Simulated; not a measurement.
# (MgS)1(BeTe)3 [001] superlattice, started as zinc blende: phonon inputs changed

Wanted: the effect of changed and faulty phonon settings on (MgS)1(BeTe)3 [001] superlattice, started as zinc blende.

Method: DFT PBEsol, scalar-relativistic, plane waves, PAW.

The structure was built from a prototype and need not be the compound's stable phase.

In doubt: the program warns that the response may not be converged on this k-mesh, which bears on the force constants and all frequencies.

### 1. The starting structure

Symmetry: Pmm2, No. 25, orthorhombic system. Conventional cell: a = 3.923 Å, b = 3.982 Å, c = 11.370 Å, α = 90.00°, β = 90.00°, γ = 90.00°. Nearest to Be lie 2 S at 2.22 Å and 2 Te at 2.43 Å. Nearest to Be lie 4 Te at 2.42 to 2.43 Å. Nearest to Be lie 4 Te at 2.42 Å. Mg has 2 S at 2.45 Å and 2 Te at 2.73 Å nearest. Nearest to S lie 2 Be at 2.22 Å and 2 Mg at 2.45 Å. Nearest to Te lie 4 Be at 2.42 to 2.43 Å. Farther neighbours and most contacts between anions are not listed.

### 2. Modes at Γ

The cell comes from relaxations at this level that are not shown. The zone centre is the only wavevector solved here; it holds the modes that light can see, as far as symmetry allows. The response to a homogeneous field gives the Born charges and the dielectric tensor, and its change with displacement the Raman tensors.

input.yaml reads:

```yaml
crystal:
  lattice:
    - [2.815769412, 2.815769412, 0.0]
    - [-2.7740305192, 2.7740305192, 0.0]
    - [0.0, 0.0, 11.3701470863]
  atoms:
    - { symbol: Be, position: [0.5, 0.5, 0.2451878321] }
    - { symbol: Be, position: [0.0, 0.0, 0.4923533345] }
    - { symbol: Be, position: [0.5, 0.5, 0.7398319437] }
    - { symbol: Mg, position: [0.0, 0.0, 0.0269531679] }
    - { symbol: S, position: [0.5, 0.0, 0.1528825748] }
    - { symbol: Te, position: [0.0, 0.5, 0.3681349393] }
    - { symbol: Te, position: [0.5, 0.0, 0.6145744214] }
    - { symbol: Te, position: [0.0, 0.5, 0.8600817863] }
kpoints:
  mp_grid: { grid: [8, 8, 2] }
hamiltonian:
  xc: pbesol
scf:
  occupations: { method: fixed }
output:
  eigenvalues: true
phonons:
  method: dfpt
  dielectric: true
  rigid_motions: translations
  raman: true
```

On the command line:

```
> dft run input.yaml --threads 4 --pin off --max-ram 14336MiB --backend cpu --events-out ev --progress --plain --runs-dir out
```

Numbers of over 12 decimals in the logs are rounded to 6 here.

The log of the run:

```text
Engine: dft, aarch64-unknown-linux-gnu
Pseudopotentials: kind: paw
Pseudopotential: Be, paw, valence charge 2, recommended cutoff 420 eV (normal), Be.paw
Pseudopotential: Mg, paw, valence charge 10, recommended cutoff 420 eV (normal), Mg.paw
Pseudopotential: S, paw, valence charge 6, recommended cutoff 420 eV (normal), S.paw
Pseudopotential: Te, paw, valence charge 16, recommended cutoff 420 eV (normal), Te.paw
Functional definition: PBEsol
  exchange = pbesol_x
  correlation = pbesol_c
Crystal: 8 atoms, lattice volume = 177.625 Å³
Basis set: ecut = 420 eV, 3473 PW (Γ), exchange–correlation on 54×54×160 points (8 copies of the dense FFT grid, shifted against one another)
Bands: 43, of which v1, the nominal top of the filled ones, is band 35 counted from 1 (34 counted from 0)
Symmetry: 4 space group operations
k-points: 68 of 128 (irreducible under 1 space group operation, time reversal used)
Non-local potential: Be, projectors of the file, l = 0: 2, l = 1: 2, l = 2: 1
Non-local potential: Mg, projectors of the file, l = 0: 3, l = 1: 2, l = 2: 1
Non-local potential: S, projectors of the file, l = 0: 2, l = 1: 2, l = 2: 2
Non-local potential: Te, projectors of the file, l = 0: 2, l = 1: 2, l = 2: 2, l = 3: 2
PAW form: soft (Blöchl's): semilocal exchange-correlation on the pseudo side does not see the compensation charge
PAW frozen core: Be, regenerated for the run's functional, and the local potential with it (the file was generated under x = pbe(κ = 0.804, μ = 0.219515), c = pbe(β = 0.066725))
PAW frozen core: Mg, regenerated for the run's functional, and the local potential with it (the file was generated under x = pbe(κ = 0.804, μ = 0.219515), c = pbe(β = 0.066725))
PAW frozen core: S, regenerated for the run's functional, and the local potential with it (the file was generated under x = pbe(κ = 0.804, μ = 0.219515), c = pbe(β = 0.066725))
PAW frozen core: Te, regenerated for the run's functional, and the local potential with it (the file was generated under x = pbe(κ = 0.804, μ = 0.219515), c = pbe(β = 0.066725))
PAW one-centre angular grid: Be, 110 points (default); XC on 64 Gauss nodes
PAW one-centre angular grid: Mg, 110 points (default); XC on 64 Gauss nodes
PAW one-centre angular grid: S, 110 points (default); XC on 64 Gauss nodes
PAW one-centre angular grid: Te, 590 points (default); XC on 64 Gauss nodes
Initial density: superposition of atomic densities (neutral atoms: chi_scale 0, normalization atom), corrected by the library's trained network
Initial wavefunctions: pseudopotential atomic-orbital guess
Functional: x = pbesol(κ = 0.804, μ = 0.123457), c = pbesol(β = 0.046)
SCF iter   1: F=—  HF=-23777.092786 eV  |F-HF|=—  |Δ(HF+E_count)|=         —  Δρ=3.04e-3  dr2=5.41e-2  ethr=1.77e-3  ⟨swp⟩=5.9  Hψ=10993  notcnv=0  defer=372
preconditioner: auto → Resta (q_TF=auto, 2.336 Å⁻¹)  ε∞=4.0  [insulator: Δε(μ)=1.449 eV  Ē_g=9.107 eV  n_scr=48 (ndim 8)  ℏωp=15.8 eV  f_vac=0.011  ε∞_Penn≈4.0]
SCF iter   2: F=—  HF=-23777.079764 eV  |F-HF|=—  |Δ(HF+E_count)|=   1.30e-2  Δρ=1.26e-3  dr2=6.40e-3  ethr=7.74e-5  ⟨swp⟩=3.1  Hψ=4809  notcnv=0  defer=408
SCF iter   3: F=—  HF=-23777.078162 eV  |F-HF|=—  |Δ(HF+E_count)|=   1.60e-3  Δρ=4.27e-4  dr2=6.20e-4  ethr=9.14e-6  ⟨swp⟩=3.8  Hψ=4706  notcnv=0  defer=408
SCF iter   4: F=—  HF=-23777.078127 eV  |F-HF|=—  |Δ(HF+E_count)|=   3.55e-5  Δρ=1.38e-4  dr2=6.27e-5  ethr=8.85e-7  ⟨swp⟩=2.0  Hψ=3633  notcnv=0  defer=408
SCF iter   5: F=—  HF=-23777.078131 eV  |F-HF|=—  |Δ(HF+E_count)|=   3.81e-6  Δρ=4.33e-5  dr2=4.41e-6  ethr=8.96e-8  ⟨swp⟩=2.0  Hψ=4237  notcnv=0  defer=397
SCF iter   6: F=—  HF=-23777.078135 eV  |F-HF|=—  |Δ(HF+E_count)|=   4.31e-6  Δρ=1.06e-5  dr2=2.55e-7  ethr=6.31e-9  ⟨swp⟩=2.0  Hψ=4563  notcnv=0  defer=366
SCF iter   7: F=—  HF=-23777.078135 eV  |F-HF|=—  |Δ(HF+E_count)|=   2.14e-7  Δρ=3.55e-6  dr2=3.35e-8  ethr=3.64e-10  ⟨swp⟩=2.1  Hψ=4622  notcnv=0  defer=366
SCF iter   8: F=—  HF=-23777.078135 eV  |F-HF|=—  |Δ(HF+E_count)|=   2.31e-8  Δρ=8.30e-7  dr2=2.09e-9  ethr=4.79e-11  ⟨swp⟩=2.0  Hψ=4170  notcnv=0  defer=366
SCF iter   9: F=—  HF=-23777.078135 eV  |F-HF|=—  |Δ(HF+E_count)|=   1.51e-9  Δρ=3.29e-7  dr2=2.91e-10  ethr=2.99e-12  ⟨swp⟩=2.0  Hψ=4852  notcnv=0  defer=366
SCF iter  10: F=-23777.078135 eV  HF=-23777.078135 eV  |F-HF|=1.09e-11  |Δ(HF+E_count)|=  5.46e-11  Δρ=9.39e-8  dr2=2.71e-11  ethr=1.00e-12  ⟨swp⟩=17.5  Hψ=21270  notcnv=0
SCF 1 converged in 10 iterations: F = -23777.078135 eV  dr2 = 2.71e-11
  greatest PAW one-centre occupation: 1.000 electrons in one spin orbital (limit 2), on the Mg atom at site 3 (counted from 0), in its partial waves of l = 0
DFPT response loops at Γ: preconditioner auto → Resta (q_TF=auto, 2.336 Å⁻¹)  ε∞=6.8 (no band partly filled); β = 1.00, the filter's whole step (`scf.mixing.beta` (0.50) is not read by the response loops at its default; to damp them type it under 1.00, their step now; it binds the ground state too); Broyden in place of MSR1
── the response to a field inside a basis, on 10×10×4 k-points: an SCF that follows is theirs, and a resumed run solves both again ──
Bands: 36, of which v1, the nominal top of the filled ones, is band 35 counted from 1 (34 counted from 0)
k-points: 50
Initial density: handed on by an earlier stage of this run
Initial wavefunctions: pseudopotential atomic-orbital guess (no wavefunctions were taken with the density)
Eigensolver: Dense (50 Hₖ)
SCF iter   1: F=—  HF=-23776.974419 eV  |F-HF|=—  |Δ(HF+E_count)|=         —  Δρ=2.91e-4  dr2=5.22e-5  ethr=1.00e-1
preconditioner: auto → Resta (q_TF=auto, 2.336 Å⁻¹)  ε∞=5.3  [insulator: Δε(μ)=1.623 eV  Ē_g=7.612 eV  n_scr=48 (ndim 8)  ℏωp=15.8 eV  f_vac=0.009  ε∞_Penn≈5.3]
SCF iter   2: F=—  HF=-23776.974446 eV  |F-HF|=—  |Δ(HF+E_count)|=   2.72e-5  Δρ=1.57e-4  dr2=1.73e-5  ethr=7.46e-8
SCF iter   3: F=—  HF=-23776.974461 eV  |F-HF|=—  |Δ(HF+E_count)|=   1.47e-5  Δρ=2.46e-5  dr2=9.22e-7  ethr=2.47e-8
SCF iter   4: F=—  HF=-23776.974461 eV  |F-HF|=—  |Δ(HF+E_count)|=   3.98e-7  Δρ=5.30e-6  dr2=6.44e-8  ethr=1.32e-9
SCF iter   5: F=—  HF=-23776.974461 eV  |F-HF|=—  |Δ(HF+E_count)|=   5.01e-8  Δρ=1.13e-6  dr2=3.12e-9  ethr=9.20e-11
SCF iter   6: F=—  HF=-23776.974461 eV  |F-HF|=—  |Δ(HF+E_count)|=   2.58e-9  Δρ=3.46e-7  dr2=2.72e-10  ethr=4.45e-12
SCF iter   7: F=-23776.974461 eV  HF=-23776.974461 eV  |F-HF|=7.28e-12  |Δ(HF+E_count)|=  1.75e-10  Δρ=6.87e-8  dr2=1.15e-11  ethr=1.00e-12
SCF 1 converged in 7 iterations: F = -23776.974461 eV  dr2 = 1.15e-11
DFPT response loops at Γ: preconditioner auto → Resta (q_TF=auto, 2.336 Å⁻¹)  ε∞=6.1 (no band partly filled); β = 1.00, the filter's whole step (`scf.mixing.beta` (0.50) is not read by the response loops at its default; to damp them type it under 1.00, their step now; it binds the ground state too); Broyden in place of MSR1
DFPT response loops at Γ: mixed as the last ones told, above
WARN: field response: ε∞ stands inside a basis, on 10×10×4 points; the force constants stand on the 8×8×2 k-mesh, whose period is 10.94 times the interband length at k = (0.0000, 0.0000, 0.0000), direct gap 1.312 eV, under 14: take them and everything formed from them as unconverged, and compare with a denser kpoints.mp_grid
SCF converged after 10 iterations
Free energy (F): -23777.078135 eV
Harris-Foulkes:  -23777.078135 eV  (|F-HF|=1.09e-11)
Internal energy: -23777.078135 eV  (E = F + TS)
E sigma→0 (E₀):  -23777.078135 eV
Fermi energy:    7.034589 eV
--- Per-component energies (eV) ---
  E_band       = -1170.248796
  E_kinetic    = 784.531264
  E_local      = -6166.347880  (includes V_loc(G=0)·N_el)
  E_nonlocal   = -783.767272
  E_hartree    = 3337.353185
  E_xc         = -552.905866
  E_vxc        = -498.761252  (∫ρ·V_xc dr)
  E_paw        = -14793.597055  (= ΣΔE_a)
  E_vpaw       = -1180.609528  (= ΣTr[D̂ρ^β])
  E_aug_tail   = -0.000599  (compensation charges beyond the density's cutoff)
  E_ewald      = -5603.617763
  E_core_change = 1.273851  (= ΣΔE_core)
  E_smearing   = -0.000000  (= −TS)
  E_closure    = 0.000000  (closes the sum)
  Σ components = -23777.078135   (vs F -23777.078135, Δ=0.00e0)
--- Band table (eV; the first three rows and the last of 68) ---
  k-point 0: bands = [... 31 lower, 5.7269, 6.3101, 6.5208, 7.0346, 8.3470, 9.2559, 9.5271, 9.7539, ... 4 higher]
  k-point 1: bands = [... 31 lower, 5.5692, 5.8494, 6.3635, 6.9151, 8.5529, 9.0611, 9.6838, 9.9279, ... 4 higher]
  k-point 2: bands = [... 31 lower, 5.4095, 5.9672, 6.4109, 6.4800, 8.6756, 9.5954, 9.9920, 10.1850, ... 4 higher]
  k-point 67: bands = [... 31 lower, 3.7778, 3.9093, 4.0121, 4.1742, 9.2226, 9.4371, 9.9507, 10.0347, ... 4 higher]
--- Phonons (Γ-DFPT): 16 representative perturbations + reference, on 68 of 128 k-points (Σ response iterations 52) ---
  k mesh reduced under 1 symmetry operation, with k and −k counted as one. Each operation leaves every solved perturbation unchanged. A smaller set is not considered because the run solves the response to a homogeneous field
  ASR residual: 7.940e-5 → 0.000e0 eV/Å²; symmetrization residual: 2.647e-6 eV/Å²
  ASR residual per site (eV/Å²): 5.16e-5 5.18e-5 7.06e-5 3.00e-5 2.68e-5 2.17e-5 3.13e-5 7.94e-5
  Γ frequencies (cm⁻¹): 0.00 0.00 0.00 59.07 60.71 78.29 84.93 108.35 111.00 132.66 134.58 207.02 239.10 309.93 334.72 343.45 430.73 436.99 449.18 460.42 464.81 479.19 514.42 533.98
  ε∞ (high-frequency dielectric tensor):
        6.743637     0.000029    -0.000000
        0.000029     6.743637     0.000000
       -0.000000     0.000000     6.648051
  ε⁰ (static dielectric tensor: ions relaxed, cell fixed):
        9.146809    -0.736667     0.000000
       -0.736667     9.146809     0.000000
        0.000000     0.000000     8.484719
  ε⁰ − ε∞ (ionic part):
        2.403172    -0.736696     0.000000
       -0.736696     2.403172     0.000000
        0.000000     0.000000     1.836668
  softest optical mode at Γ: 59.07 cm⁻¹; the repairs (sum rule, projections) moved no ω² at Γ by more than (2.16 cm⁻¹)²
  Born effective charges Z* (e; rows j = field, columns β = displacement):
    site 0:
         1.85658   -0.20778   -0.00000
        -0.20778    1.85658   -0.00000
         0.00000   -0.00000    1.36553
    site 1:
         1.29501    0.04939    0.00000
         0.04939    1.29501   -0.00000
        -0.00000   -0.00000    1.14954
    site 2:
         1.41231    0.06343    0.00000
         0.06343    1.41231    0.00000
         0.00000    0.00000    1.19517
    site 3:
         1.72756   -0.01512   -0.00000
        -0.01512    1.72756   -0.00000
        -0.00000    0.00000    2.69566
    site 4:
        -2.23581    0.41398   -0.00000
         0.41398   -2.23581    0.00000
         0.00000    0.00000   -2.16816
    site 5:
        -1.26964   -0.11024    0.00000
        -0.11024   -1.26964    0.00000
        -0.00000    0.00000   -1.26446
    site 6:
        -1.31595    0.00720    0.00000
         0.00720   -1.31595   -0.00000
         0.00000    0.00000   -1.15543
    site 7:
        -1.47006   -0.20087    0.00000
        -0.20087   -1.47006   -0.00000
        -0.00000    0.00000   -1.81785
  Z* charge neutrality: 2.013e-2 e pre-enforcement
  solved inside a basis spanned on kpoints, on 10×10×4 k-points transformed towards the longest dipole: ε∞ is read to err by 3.0e-2, Z* by 2.3e-2 e (field_mesh: kpoints solves on kpoints); Z* is corrected for what the basis lacks
  Raman tensors (in the event stream and the table raman_tensors.tsv): an entry may err by 3.0e1 Å², one of the second-order susceptibility by 1.8e1 pm/V (basis, points and sum rule); their sum over the sites missed zero by 2.234e-3 Å² ahead of its enforcement
  optical modes at Γ without the LO–TO term, one row a degenerate level:
      ω (cm⁻¹)  modes    IR ((D/Å)²/amu)  static Raman (Å⁴/amu)  depolarisation
         59.07      1             0.0159                 2.3014           0.750
         60.71      1             0.0475                 2.1594           0.750
         78.29      1             0.0055                 0.0152           0.750
         84.93      1             0.0000                 0.1532           0.750
        108.35      1             0.0479                 3.0161           0.750
        111.00      1             0.0042                 1.5751           0.740
        132.66      1             0.1269                 1.1657           0.750
        134.58      1             0.0020                 3.1018           0.130
        207.02      1             0.0941               128.0034           0.029
        239.10      1             1.5596                 2.7220           0.750
        309.93      1            16.5964                85.4522           0.750
        334.72      1             3.0708                 3.8956           0.750
        343.45      1            12.0457               124.5098           0.214
        430.73      1             2.2142                79.6185           0.750
        436.99      1             0.4837                 0.9201           0.750
        449.18      1             0.0770                 1.0099           0.750
        460.42      1             7.8068               238.9008           0.750
        464.81      1            19.7652               399.6333           0.750
        479.19      1            11.0280               675.9094           0.184
        514.42      1             0.0027               469.2309           0.075
        533.98      1             0.0448                28.5412           0.142
  optical modes at Γ + LO–TO along q̂ = [1.0000, 0.0000, 0.0000]:
      ω (cm⁻¹)  modes    IR ((D/Å)²/amu)  static Raman (Å⁴/amu)  depolarisation
         59.14      1             0.0121                 2.5571           0.750
         60.98      1             0.0400                 2.2584           0.750
         78.31      1             0.0037                 0.0039           0.750
         84.93      1             0.0000                 0.1530           0.750
        108.49      1             0.0423                 3.1237           0.750
        111.00      1             0.0042                 1.5751           0.740
        132.96      1             0.0829                 1.9121           0.750
        134.58      1             0.0020                 3.1018           0.130
        207.02      1             0.0941               128.0034           0.029
        240.89      1             0.8259                 0.1740           0.750
        324.31      1            12.9535                39.9238           0.750
        342.01      1             4.0030                 3.1603           0.750
        343.45      1            12.0457               124.5098           0.214
        432.02      1             2.2065                59.2462           0.750
        437.32      1             0.1486                 5.0311           0.750
        449.21      1             0.0250                 2.5837           0.750
        461.56      1            10.9347               277.9241           0.750
        479.19      1            11.0280               675.9094           0.184
        494.60      1            20.5391               412.4616           0.750
        514.42      1             0.0027               469.2309           0.075
        533.98      1             0.0448                28.5412           0.142
  optical modes at Γ + LO–TO along q̂ = [0.0000, 1.0000, 0.0000]:
      ω (cm⁻¹)  modes    IR ((D/Å)²/amu)  static Raman (Å⁴/amu)  depolarisation
         59.14      1             0.0121                 2.5571           0.750
         60.98      1             0.0400                 2.2584           0.750
         78.31      1             0.0037                 0.0039           0.750
         84.93      1             0.0000                 0.1530           0.750
        108.49      1             0.0423                 3.1237           0.750
        111.00      1             0.0042                 1.5751           0.740
        132.96      1             0.0829                 1.9121           0.750
        134.58      1             0.0020                 3.1018           0.130
        207.02      1             0.0941               128.0034           0.029
        240.89      1             0.8259                 0.1740           0.750
        324.31      1            12.9535                39.9238           0.750
        342.01      1             4.0030                 3.1603           0.750
        343.45      1            12.0457               124.5098           0.214
        432.02      1             2.2065                59.2462           0.750
        437.32      1             0.1486                 5.0311           0.750
        449.21      1             0.0250                 2.5837           0.750
        461.56      1            10.9347               277.9241           0.750
        479.19      1            11.0280               675.9094           0.184
        494.60      1            20.5391               412.4616           0.750
        514.42      1             0.0027               469.2309           0.075
        533.98      1             0.0448                28.5412           0.142
  optical modes at Γ + LO–TO along q̂ = [0.0000, 0.0000, 1.0000]:
      ω (cm⁻¹)  modes    IR ((D/Å)²/amu)  static Raman (Å⁴/amu)  depolarisation
         59.07      1             0.0159                 2.3014           0.750
         60.71      1             0.0475                 2.1594           0.750
         78.29      1             0.0055                 0.0152           0.750
         84.93      1             0.0000                 0.1532           0.750
        108.35      1             0.0479                 3.0161           0.750
        111.03      1             0.0025                 1.5864           0.732
        132.66      1             0.1269                 1.1657           0.750
        134.59      1             0.0011                 2.9688           0.126
        207.31      1             0.0482               123.8238           0.025
        239.10      1             1.5596                 2.7220           0.750
        309.93      1            16.5964                85.4522           0.750
        334.72      1             3.0708                 3.8956           0.750
        368.67      1             7.9408               189.8088           0.205
        430.73      1             2.2142                79.6185           0.750
        436.99      1             0.4837                 0.9201           0.750
        449.18      1             0.0770                 1.0099           0.750
        460.42      1             7.8068               238.9008           0.750
        464.81      1            19.7652               399.6333           0.750
        503.29      1            15.0249               669.6498           0.156
        514.44      1             0.0331               449.7253           0.086
        534.13      1             0.1709                35.1813           0.067
```

Wall time 26 min (4 threads of Arm Neoverse N1, shared host); peak memory 3.2 GiB.

The column dr2 measures how far the density is from self-consistency, as an energy; F and HF (Harris–Foulkes) agree once it is small.

Numbers from this step:

| Property | Result |
| --- | --- |
| gap on the k-mesh | 1.312 eV |
| volume per atom | 22.20 Å³ |
| sum-rule residual before enforcement | 7.94e-5 eV/Å² |
| miss of the charge sum rule | 0.02013 e |
| estimated error of the dielectric tensor | 0.03007 |
| estimated error of the Born charges | 0.02298 e |
| point group | mm2 |
| highest optical mode at the zone centre (no LO-TO term) | 534.0 cm⁻¹ |
| lowest optical zone-centre mode | 59.07 cm⁻¹ |
| mean high-frequency dielectric constant | 6.712 |
| largest Born charge (third of the trace) | -2.213 e |
| mean static dielectric constant | 8.926 |
| top of the zone-centre spectrum with the field | 534.1 cm⁻¹ |

(Part 1 of 2 ends here.)

[Logs are printed without paths, hosts, clocks, repeated set-up lines and the standing remarks that a program may print on its own settings, such as how far it seeks lower states.]

[Hosts, paths, dates, database ids (printed as entryN), source tags and the programs' standing remarks are cut or masked in the printed files.]
